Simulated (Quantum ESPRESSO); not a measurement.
# Band extrema and thermoelectric coefficients of Ga4As3P (ordered alloy, x = 0.25, cubic ordering, run in its primitive cell, cell built by hand), part 4 of 7

Aim: where do the bands of Ga4As3P (ordered alloy, x = 0.25, cubic ordering, run in its primitive cell, cell built by hand) have their extrema, how heavy are electrons and holes, and what Seebeck coefficient follows?

Quantum ESPRESSO 7.5; DFT PBEsol, scalar-relativistic, plane waves, GBRV ultrasoft pseudopotentials.

So far, gap on the ground-state mesh (eV): step 2 (a first look on a coarse mesh) 0.765; step 3 (relaxing cell and atoms, occupations fixed, SCF threshold …) 0.759. The relaxed cell has a = 5.598 Å (conventional setting).

The structure was built from a prototype and need not be the compound's stable phase.

## (5) Bands over the whole zone

Transport needs the bands over the whole zone. They are solved at fixed density on 10×10×10 points, with empty bands.

File nscf.in:

```
&CONTROL
  verbosity = 'high'
  calculation = 'nscf'
  prefix      = 'x'
  outdir      = './tmp'
  pseudo_dir  = './pseudo'
/
&SYSTEM
  nbnd = 62
  ibrav       = 0
  nat         = 8
  ntyp        = 3
  ecutwfc     = 45.0
  ecutrho     = 270.0
  occupations = 'fixed'
/
&ELECTRONS
  diago_full_acc = .true.
  diago_thr_init = 1.0d-9
  conv_thr         = 1.0d-12
  mixing_beta      = 0.7
  electron_maxstep = 100
/
ATOMIC_SPECIES
 P      30.9738  P.upf
 As     74.9216  As.upf
 Ga     69.7230  Ga.upf
CELL_PARAMETERS angstrom
     5.597715451    0.000000000    0.000000000
     0.000000000    5.597715451    0.000000000
     0.000000000    0.000000000    5.597715451
ATOMIC_POSITIONS crystal
 P      0.000000000   0.000000000   0.000000000
 As     0.000000000   0.500000000   0.500000000
 As     0.500000000   0.000000000   0.500000000
 As     0.500000000   0.500000000   0.000000000
 Ga     0.245307754   0.245307754   0.245307754
 Ga     0.245307754   0.754692246   0.754692246
 Ga     0.754692246   0.245307754   0.754692246
 Ga     0.754692246   0.754692246   0.245307754
K_POINTS automatic
 10 10 10 0 0 0
```

Command:

```
$ OMP_NUM_THREADS=1 mpirun -n 4 pw.x -nk 4 -in nscf.in > nscf.out
```

What it wrote:

```text
[banner, memory and clock lines left out]
Program PWSCF v.7.5

     Atomic positions and unit cell read from directory:
     ./tmp/x.save/

     Message from routine setup:
     using ibrav=0 with symmetry is DISCOURAGED, use correct ibrav instead

     G-vector sticks info

     bravais-lattice index     =            0
     lattice parameter (alat)  =      10.5781  a.u.
     unit-cell volume          =    1183.6657 (a.u.)^3
     number of atoms/cell      =            8
     number of atomic types    =            3
     number of electrons       =        96.00
     number of Kohn-Sham states=           62
     kinetic-energy cutoff     =      45.0000  Ry
     charge density cutoff     =     270.0000  Ry
     Exchange-correlation= SLA  PW   PSX  PSC
                           (   1   4  10   8   0   0   0)

     celldm(1)=  10.578149  celldm(2)=   0.000000  celldm(3)=   0.000000
     celldm(4)=   0.000000  celldm(5)=   0.000000  celldm(6)=   0.000000

     crystal axes: (cart. coord. in units of alat)
               a(1) = (   1.000000   0.000000   0.000000 )
               a(2) = (   0.000000   1.000000   0.000000 )
               a(3) = (   0.000000   0.000000   1.000000 )

     reciprocal axes: (cart. coord. in units 2 pi/alat)
               b(1) = (  1.000000  0.000000  0.000000 )
               b(2) = (  0.000000  1.000000  0.000000 )
               b(3) = (  0.000000  0.000000  1.000000 )

     PseudoPot. # 1 for P  read from file:
     ./pseudo/P.upf
     Pseudo is Ultrasoft + core correction, Zval =  5.0
     Using radial grid of  903 points,  6 beta functions with:
                l(1) =   0
                l(2) =   0
                l(3) =   1
                l(4) =   1
                l(5) =   2
                l(6) =   2
     Q(r) pseudized with  8 coefficients,  rinner =    1.300   1.300   1.300
                                                       1.300   1.300

     PseudoPot. # 2 for As read from file:
     ./pseudo/As.upf
     Pseudo is Ultrasoft + core correction, Zval =  5.0
     Using radial grid of  875 points,  6 beta functions with:
                l(1) =   0
                l(2) =   0
                l(3) =   1
                l(4) =   1
                l(5) =   2
                l(6) =   2
     Q(r) pseudized with  8 coefficients,  rinner =    1.300   1.300   1.300
                                                       1.300   1.300

     PseudoPot. # 3 for Ga read from file:
     ./pseudo/Ga.upf
     Pseudo is Ultrasoft + core correction, Zval = 19.0
     Using radial grid of  871 points,  6 beta functions with:
                l(1) =   0
                l(2) =   0
                l(3) =   1
                l(4) =   1
                l(5) =   2
                l(6) =   2
     Q(r) pseudized with  8 coefficients,  rinner =    1.250   1.250   1.250
                                                       1.250   1.250

     atomic species   valence    mass     pseudopotential
     P                 5.00    30.97380     P ( 1.00)
     As                5.00    74.92160     As( 1.00)
     Ga               19.00    69.72300     Ga( 1.00)

     24 Sym. Ops. (no inversion) found

   Cartesian axes

     site n.     atom                  positions (alat units)
         1        P      tau(   1) = (   0.0000000   0.0000000   0.0000000  )
         2        As     tau(   2) = (   0.0000000   0.5000000   0.5000000  )
         3        As     tau(   3) = (   0.5000000   0.0000000   0.5000000  )
         4        As     tau(   4) = (   0.5000000   0.5000000   0.0000000  )
         5        Ga     tau(   5) = (   0.2453078   0.2453078   0.2453078  )
         6        Ga     tau(   6) = (   0.2453078   0.7546922   0.7546922  )
         7        Ga     tau(   7) = (   0.7546922   0.2453078   0.7546922  )
         8        Ga     tau(   8) = (   0.7546922   0.7546922   0.2453078  )

   Crystallographic axes

     site n.     atom                  positions (cryst. coord.)
         1        P      tau(   1) = (  0.0000000  0.0000000  0.0000000  )
         2        As     tau(   2) = (  0.0000000  0.5000000  0.5000000  )
         3        As     tau(   3) = (  0.5000000  0.0000000  0.5000000  )
         4        As     tau(   4) = (  0.5000000  0.5000000  0.0000000  )
         5        Ga     tau(   5) = (  0.2453078  0.2453078  0.2453078  )
         6        Ga     tau(   6) = (  0.2453078  0.7546922  0.7546922  )
         7        Ga     tau(   7) = (  0.7546922  0.2453078  0.7546922  )
         8        Ga     tau(   8) = (  0.7546922  0.7546922  0.2453078  )

     number of k points=    56
                       cart. coord. in units 2pi/alat
        k(    1) = (   0.0000000   0.0000000   0.0000000), wk =   0.0020000
        k(    2) = (   0.0000000   0.0000000   0.1000000), wk =   0.0120000
        k(    3) = (   0.0000000   0.0000000   0.2000000), wk =   0.0120000
        k(    4) = (   0.0000000   0.0000000   0.3000000), wk =   0.0120000
        k(    5) = (   0.0000000   0.0000000   0.4000000), wk =   0.0120000
        k(    6) = (   0.0000000   0.0000000  -0.5000000), wk =   0.0060000
        [...]

                       cryst. coord.
        k(    1) = (   0.0000000   0.0000000   0.0000000), wk =   0.0020000
        k(    2) = (   0.0000000   0.0000000   0.1000000), wk =   0.0120000
        k(    3) = (   0.0000000   0.0000000   0.2000000), wk =   0.0120000
        k(    4) = (   0.0000000   0.0000000   0.3000000), wk =   0.0120000
        k(    5) = (   0.0000000   0.0000000   0.4000000), wk =   0.0120000
        k(    6) = (   0.0000000   0.0000000  -0.5000000), wk =   0.0060000
        [...]

     Dense  grid:    88663 G-vectors     FFT dimensions: (  60,  60,  60)

     Smooth grid:    48489 G-vectors     FFT dimensions: (  45,  45,  45)

     Dynamical RAM for                 wfc:       5.71 MB

     Dynamical RAM for     wfc (w. buffer):       5.71 MB

     Dynamical RAM for           str. fact:       4.06 MB

     Dynamical RAM for           local pot:       0.00 MB

     Dynamical RAM for          nlocal pot:      13.26 MB

     Dynamical RAM for                qrad:       3.96 MB

     Dynamical RAM for          rho,v,vnew:       9.00 MB

     Dynamical RAM for           G-vectors:       5.44 MB

     Dynamical RAM for          h,s,v(r/c):       0.70 MB

     Dynamical RAM for          <psi|beta>:       0.14 MB

     Dynamical RAM for                 psi:      11.42 MB

     Dynamical RAM for                hpsi:      11.42 MB

     Dynamical RAM for                spsi:      11.42 MB

     Dynamical RAM for      wfcinit/wfcrot:      11.51 MB

     Dynamical RAM for           addusdens:      65.27 MB

     The potential is recalculated from file :
     ./tmp/x.save/charge-density

     Starting wfcs are   64 randomized atomic wfcs

     Band Structure Calculation
     Davidson diagonalization with overlap

     Computing kpt #:     1  of    14 on this pool

     Computing kpt #:     2  of    14 on this pool

     Computing kpt #:     3  of    14 on this pool

     Computing kpt #:     4  of    14 on this pool

     Computing kpt #:     5  of    14 on this pool

     Computing kpt #:     6  of    14 on this pool

     Computing kpt #:     7  of    14 on this pool

     Computing kpt #:     8  of    14 on this pool

     Computing kpt #:     9  of    14 on this pool

     Computing kpt #:    10  of    14 on this pool

     Computing kpt #:    11  of    14 on this pool

     Computing kpt #:    12  of    14 on this pool

     Computing kpt #:    13  of    14 on this pool

     Computing kpt #:    14  of    14 on this pool

     ethr =  1.00E-09,  avg # of iterations = 52.1

     End of band structure calculation

          k = 0.0000 0.0000 0.0000 (  6031 PWs)   bands (ev):

   -86.7642 -86.7642 -86.7640 -86.7640 -86.7640 -86.7635 -86.7635 -86.7635
   -86.7548 -86.7545 -86.7545 -86.7545  -7.5005  -7.5005  -7.4930  -7.3813
    -7.3813  -7.3813  -7.3281  -7.3281  -7.3281  -7.3265  -7.3265  -7.3265
    -7.3231  -7.3231  -7.3231  -7.2951  -7.2951  -7.2794  -7.2794  -7.2794
    -5.4133  -2.8457  -2.8457  -2.5689   0.4533   0.4533   0.4533   4.5261
     4.5261   4.5261   4.6648   4.6648   4.6648   7.3237   7.3237   7.3237
     8.0824   8.5594   8.5594   8.9012   8.9012   8.9012   8.9694  11.0584
    11.0584  11.0584  15.0145  17.2389  17.2389  17.2705

          k = 0.0000 0.0000 0.1000 (  6039 PWs)   bands (ev):

   -86.7642 -86.7641 -86.7640 -86.7640 -86.7640 -86.7635 -86.7635 -86.7635
   -86.7548 -86.7546 -86.7545 -86.7545  -7.4992  -7.4986  -7.4916  -7.3853
    -7.3800  -7.3800  -7.3301  -7.3295  -7.3295  -7.3277  -7.3274  -7.3274
    -7.3228  -7.3213  -7.3213  -7.2956  -7.2948  -7.2801  -7.2801  -7.2798
    -5.3723  -2.9453  -2.8391  -2.5988   0.4700   0.4700   0.6362   4.4493
     4.4658   4.4658   4.5715   4.6652   4.6652   6.7245   7.1923   7.1923
     8.5949   8.6578   8.7714   8.9650   9.1047   9.1047   9.1831  10.9145
    11.2394  11.2394  15.2520  16.5788  16.8791  16.8791

          k = 0.0000 0.0000 0.2000 (  6055 PWs)   bands (ev):

   -86.7641 -86.7641 -86.7641 -86.7640 -86.7640 -86.7639 -86.7636 -86.7636
   -86.7548 -86.7547 -86.7546 -86.7546  -7.4954  -7.4936  -7.4870  -7.3963
[...]
11.7170  11.7170  15.5760  15.9123  16.0149  16.0149

          k = 0.0000 0.0000 0.3000 (  6046 PWs)   bands (ev):

[...]
8.7570   9.6588   9.9763  10.1671  10.2664  10.4379  10.4379  10.5225
    12.3778  12.3778  14.6897  14.9416  14.9683  14.9683

     [... levels at further points cut ...]
          k =-0.5000-0.5000-0.5000 (  6008 PWs)   bands (ev):

   -86.7641 -86.7641 -86.7641 -86.7636 -86.7636 -86.7636 -86.7635 -86.7635
   -86.7548 -86.7545 -86.7545 -86.7545  -7.4662  -7.4662  -7.4662  -7.4616
    -7.3616  -7.3616  -7.3616  -7.3596  -7.3596  -7.3596  -7.3582  -7.3582
    -7.2916  -7.2916  -7.2910  -7.2910  -7.2910  -7.2882  -7.2882  -7.2882
    -3.6183  -3.6183  -3.6183  -3.3156   0.5487   0.5487   0.5487   0.7936
     5.9254   5.9254   5.9254   6.2584   6.2584   6.2584   6.3796   6.3796
     8.3849   8.3849   8.3849   8.4327  11.6630  11.6630  11.9173  11.9173
    11.9173  12.0803  12.0803  12.0803  14.9378  14.9378

     highest occupied, lowest unoccupied level (ev):     7.3237    8.0824

     XML data file, pseudopotentials, collected wavefunctions
```

Wall time 3.5 min (4 MPI ranks of Arm Neoverse N1, shared host); peak memory 0.13 GiB.

This step gave:

```
gap on the band mesh : 0.7587 eV
```

(Part 4 of 7 ends here.)

[Launcher and loader lines and one remark on files are left out of these logs.]

[Logs are printed without paths, hosts, clocks, repeated set-up lines and the standing remarks that a program may print on its own settings, such as how far it seeks lower states.]

[Hosts, paths, dates, database ids (printed as entryN), source tags and the programs' standing remarks are cut or masked in the printed files.]
